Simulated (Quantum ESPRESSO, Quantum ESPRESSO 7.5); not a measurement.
## Li2S (antifluorite type): gap and tunnelling decay against the lattice constant

Wanted: energy, gap and decay constants of Li2S (antifluorite type) over a range of lattice constants.

Main program and level: Quantum ESPRESSO 7.5; plane-wave DFT, PBE, GBRV ultrasoft pseudopotentials.

## 1. Set-up

Symmetry: Fm-3m, No. 225, cubic system. The conventional cell has a = 5.377 Å, b = 5.377 Å, c = 5.377 Å, α = 90.00°, β = 90.00°, γ = 90.00°. Nearest to S lie 8 Li at 2.33 Å. Li has 4 S at 2.33 Å nearest. Farther neighbours and most contacts between anions are not listed.

## 2. Self-consistent run, a = 5.377 Å

pwcond needs a cell whose third axis lies along the current and stands perpendicular to the other two.

a0.scf.in

```
&control
  prefix = 'a0.scf'
  outdir = './out'
  pseudo_dir = './pseudo'
  calculation = 'scf'
  tprnfor = .true.
/
&system
  ibrav = 0
  nat = 6
  ntyp = 2
  ecutwfc = 40
  ecutrho = 200
  occupations = 'fixed'
  nbnd = 16
/
&electrons
  conv_thr = 1e-09
  mixing_beta = 0.6
  electron_maxstep = 120
/
ATOMIC_SPECIES
  S   32.0600  s_pbe_v1.4.uspp.F.UPF
  Li  6.9400  li_pbe_v1.4.uspp.F.UPF
CELL_PARAMETERS angstrom
  3.80211316244007 0.00000000000000 0.00000000000000
  0.00000000000000 3.80211316244007 0.00000000000000
  0.00000000000000 0.00000000000000 5.37700000000000
ATOMIC_POSITIONS crystal
  S   0.000000000000 0.000000000000 0.000000000000
  Li  0.500000000000 0.000000000000 0.250000000000
  Li  0.000000000000 0.500000000000 0.250000000000
  S   0.500000000000 0.500000000000 0.500000000000
  Li  0.500000000000 0.000000000000 0.750000000000
  Li  0.000000000000 0.500000000000 0.750000000000
K_POINTS automatic
  6 6 6 0 0 0
```

On the command line:

```bash
OMP_NUM_THREADS=1 mpirun -n 4 pw.x -nk 4 -in a0.scf.in > a0.scf.out
```

The program printed:

```text
Program PWSCF v.7.5 starts
[citation notice left out]

     Parallel version (MPI & OpenMP), running on       4 processor cores
     Number of MPI processes:                 4
     Threads/MPI process:                     1

     MPI processes distributed on     1 nodes
[...]
Current dimensions of program PWSCF are:
     Max number of different atomic species (ntypx) = 10
     Max number of k-points (npk) =  40000
     Max angular momentum in pseudopotentials (lmaxx) =  4
     Found identity + ( -0.5000 -0.5000 -0.5000) symmetry
     This is a supercell, fractional translations are disabled
     Message from routine setup:
     using ibrav=0 with symmetry is DISCOURAGED, use correct ibrav instead

     K-points division:     npool     =       4
     Subspace diagonalization in iterative solution of the eigenvalue problem:
     a serial algorithm will be used

     G-vector sticks info
     --------------------
     sticks:   dense  smooth     PW     G-vecs:    dense   smooth      PW
     Sum         829     665    197                25065    17857    2995

     Using Slab Decomposition

     bravais-lattice index     =            0
     lattice parameter (alat)  =       7.1850  a.u.
     unit-cell volume          =     524.5498 (a.u.)^3
     number of atoms/cell      =            6
     number of atomic types    =            2
     number of electrons       =        24.00
     number of Kohn-Sham states=           16
     kinetic-energy cutoff     =      40.0000  Ry
     charge density cutoff     =     200.0000  Ry
     scf convergence threshold =      1.0E-09
     mixing beta               =       0.6000
     number of iterations used =            8  plain     mixing
     Exchange-correlation=  SLA  PW   PBX  PBC
                           (   1   4   3   4   0   0   0)

     celldm(1)=   7.184953  celldm(2)=   0.000000  celldm(3)=   0.000000
     celldm(4)=   0.000000  celldm(5)=   0.000000  celldm(6)=   0.000000

     crystal axes: (cart. coord. in units of alat)
               a(1) = (   1.000000   0.000000   0.000000 )
               a(2) = (   0.000000   1.000000   0.000000 )
               a(3) = (   0.000000   0.000000   1.414214 )

     reciprocal axes: (cart. coord. in units 2 pi/alat)
               b(1) = (  1.000000  0.000000  0.000000 )
               b(2) = (  0.000000  1.000000  0.000000 )
               b(3) = (  0.000000  0.000000  0.707107 )

     PseudoPot. # 1 for S  read from file:
     ./pseudo/s_pbe_v1.4.uspp.F.UPF
     Pseudo is Ultrasoft + core correction, Zval =  6.0
     Generated by new atomic code, or converted to UPF format
     Using radial grid of  907 points,  6 beta functions with:
                l(1) =   0
                l(2) =   0
                l(3) =   1
                l(4) =   1
                l(5) =   2
                l(6) =   2
     Q(r) pseudized with  8 coefficients,  rinner =    1.300   1.300   1.300
                                                       1.300   1.300

     PseudoPot. # 2 for Li read from file:
     ./pseudo/li_pbe_v1.4.uspp.F.UPF
     Pseudo is Ultrasoft, Zval =  3.0
     Generated by new atomic code, or converted to UPF format
     Using radial grid of  751 points,  5 beta functions with:
                l(1) =   0
                l(2) =   0
                l(3) =   0
                l(4) =   1
                l(5) =   1
     Q(r) pseudized with 10 coefficients,  rinner =    1.150   1.150   1.150

     atomic species   valence    mass     pseudopotential
     S                 6.00    32.06000     S ( 1.00)
     Li                3.00     6.94000     Li( 1.00)

     16 Sym. Ops., with inversion, found

   Cartesian axes

     site n.     atom                  positions (alat units)
         1        S      tau(   1) = (   0.0000000   0.0000000   0.0000000  )
         2        Li     tau(   2) = (   0.5000000   0.0000000   0.3535534  )
         3        Li     tau(   3) = (   0.0000000   0.5000000   0.3535534  )
         4        S      tau(   4) = (   0.5000000   0.5000000   0.7071068  )
         5        Li     tau(   5) = (   0.5000000   0.0000000   1.0606602  )
         6        Li     tau(   6) = (   0.0000000   0.5000000   1.0606602  )

     number of k points=    40
                       cart. coord. in units 2pi/alat
        k(    1) = (   0.0000000   0.0000000   0.0000000), wk =   0.0092593
        k(    2) = (   0.0000000   0.0000000   0.1178511), wk =   0.0185185
        k(    3) = (   0.0000000   0.0000000   0.2357023), wk =   0.0185185
        k(    4) = (   0.0000000   0.0000000  -0.3535534), wk =   0.0092593
        k(    5) = (   0.0000000   0.1666667   0.0000000), wk =   0.0370370
        k(    6) = (   0.0000000   0.1666667   0.1178511), wk =   0.0740741
        k(    7) = (   0.0000000   0.1666667   0.2357023), wk =   0.0740741
        k(    8) = (   0.0000000   0.1666667  -0.3535534), wk =   0.0370370
        k(    9) = (   0.0000000   0.3333333   0.0000000), wk =   0.0370370
        k(   10) = (   0.0000000   0.3333333   0.1178511), wk =   0.0740741
[...]
k(   40) = (  -0.5000000  -0.5000000  -0.3535534), wk =   0.0092593

     Dense  grid:    25065 G-vectors     FFT dimensions: (  36,  36,  45)

     Smooth grid:    17857 G-vectors     FFT dimensions: (  30,  30,  45)

     Estimated max dynamical RAM per process >      44.84 MB

     Estimated total dynamical RAM >     160.98 MB

     Initial potential from superposition of free atoms

     starting charge      22.1970, renormalised to      24.0000
     Starting wfcs are   28 randomized atomic wfcs

     total cpu time spent up to now is        1.1 secs

     per-process dynamical memory:    29.7 Mb

     Self-consistent Calculation

     iteration #  1     ecut=    40.00 Ry     beta= 0.60
     Davidson diagonalization with overlap
     ethr =  1.00E-02,  avg # of iterations =  4.0

     Threshold (ethr) on eigenvalues was too large:
     Diagonalizing with lowered threshold

     Davidson diagonalization with overlap
     ethr =  7.09E-04,  avg # of iterations =  2.0

     total cpu time spent up to now is        1.9 secs

     total energy              =    -106.64350558 Ry
     estimated scf accuracy    <       0.16361387 Ry

     iteration #  2     ecut=    40.00 Ry     beta= 0.60
[...]
total energy              =    -106.64605248 Ry
     estimated scf accuracy    <       0.01838480 Ry

     iteration #  3     ecut=    40.00 Ry     beta= 0.60
[...]
total energy              =    -106.65113978 Ry
     estimated scf accuracy    <       0.00069224 Ry

     iteration #  4     ecut=    40.00 Ry     beta= 0.60
[...]
total energy              =    -106.65168894 Ry
     estimated scf accuracy    <       0.00003354 Ry

     iteration #  5     ecut=    40.00 Ry     beta= 0.60
[...]
total energy              =    -106.65171980 Ry
     estimated scf accuracy    <       0.00001237 Ry

     iteration #  6     ecut=    40.00 Ry     beta= 0.60
[...]
total energy              =    -106.65172320 Ry
     estimated scf accuracy    <       0.00000032 Ry

     iteration #  7     ecut=    40.00 Ry     beta= 0.60
[...]
total energy              =    -106.65172351 Ry
     estimated scf accuracy    <       0.00000007 Ry

     iteration #  8     ecut=    40.00 Ry     beta= 0.60
[...]
total energy              =    -106.65172351 Ry
     estimated scf accuracy    <       0.00000001 Ry

     iteration #  9     ecut=    40.00 Ry     beta= 0.60
[...]
total energy              =    -106.65172352 Ry
     estimated scf accuracy    <          2.4E-09 Ry

     iteration # 10     ecut=    40.00 Ry     beta= 0.60
[...]
End of self-consistent calculation

          k = 0.0000 0.0000 0.0000 (  2245 PWs)   bands (ev):

   -40.2805 -40.2498 -40.2224 -40.1974  -7.9243  -7.1865   1.0605   1.8042
     1.8042   3.6078   3.6078   3.6079   6.8360   8.8304   9.8595   9.8595

          k = 0.0000 0.0000 0.1179 (  2225 PWs)   bands (ev):

   -40.2785 -40.2518 -40.2208 -40.1991  -7.8805  -7.2427   1.1836   1.8944
     1.8944   3.3378   3.4366   3.4366   7.0742   9.1157   9.9377  10.1526

          k = 0.0000 0.0000 0.2357 (  2248 PWs)   bands (ev):

   -40.2728 -40.2575 -40.2162 -40.2037  -7.7573  -7.3904   1.5375   2.1556
     2.1556   2.7319   3.0254   3.0254   7.7505   9.3719  10.1548  10.9284

          k = 0.0000 0.0000-0.3536 (  2236 PWs)   bands (ev):

   -40.2652 -40.2652 -40.2099 -40.2099  -7.5800  -7.5800   2.0795   2.0795
     2.5556   2.5556   2.5556   2.5556   8.7023   8.7024  10.4639  10.4641

          k = 0.0000 0.1667 0.0000 (  2255 PWs)   bands (ev):

   -40.2764 -40.2461 -40.2261 -40.2008  -7.8383  -7.1799   1.1490   1.3549
     1.9581   2.8706   3.2801   3.5569   7.5994   9.3047  10.1247  10.3945

          k = 0.0000 0.1667 0.1179 (  2236 PWs)   bands (ev):

   -40.2744 -40.2482 -40.2244 -40.2025  -7.7980  -7.2282   1.0237   1.6916
     2.0422   2.4578   3.4155   3.4155   7.8106   9.4128  10.3008  10.3008

[...]
highest occupied, lowest unoccupied level (ev):     3.6079    6.8359

!    total energy              =    -106.65172352 Ry
     estimated scf accuracy    <          8.0E-10 Ry

     The total energy is the sum of the following terms:
     one-electron contribution =     -29.65541263 Ry
     hartree contribution      =      18.06516754 Ry
     xc contribution           =     -31.10413188 Ry
     ewald contribution        =     -63.95734655 Ry

     convergence has been achieved in  10 iterations

     Forces acting on atoms (cartesian axes, Ry/au):

     atom    1 type  1   force =     0.00000000    0.00000000    0.00000000
     atom    2 type  2   force =     0.00000000    0.00000000   -0.00001466
     atom    3 type  2   force =     0.00000000    0.00000000   -0.00001466
     atom    4 type  1   force =     0.00000000    0.00000000    0.00000000
     atom    5 type  2   force =     0.00000000    0.00000000    0.00001466
     atom    6 type  2   force =     0.00000000    0.00000000    0.00001466

     Total force =     0.000029     Total SCF correction =     0.000003
     SCF correction compared to forces is large: reduce conv_thr to get better values

[...]
=------------------------------------------------------------------------------=
   JOB DONE.
=------------------------------------------------------------------------------=
```

Wall time 7.4 s (4 MPI ranks of Intel Xeon Platinum 8488C (Sapphire Rapids), shared host); peak memory 0.35 GiB.

This step gave:

* free energy: -1451.0706 eV
* valence top, on the run's zero: 3.608 eV
* conduction bottom, on the run's zero: 6.836 eV
* gap by band count: 3.228 eV

(Continued in part 2 of 4.)

[Logs are printed without paths, hosts, clocks, repeated set-up lines and the standing remarks that a program may print on its own settings, such as how far it seeks lower states.]

[Hosts, paths, dates, database ids (printed as entryN), source tags and the programs' standing remarks are cut or masked in the printed files.]

[Maps of the electrostatic potential energy from the unnamed code leave out the sawtooth potential of an applied field or a dipole correction, so their vacuum need not be flat; planar profiles and work functions include it.]
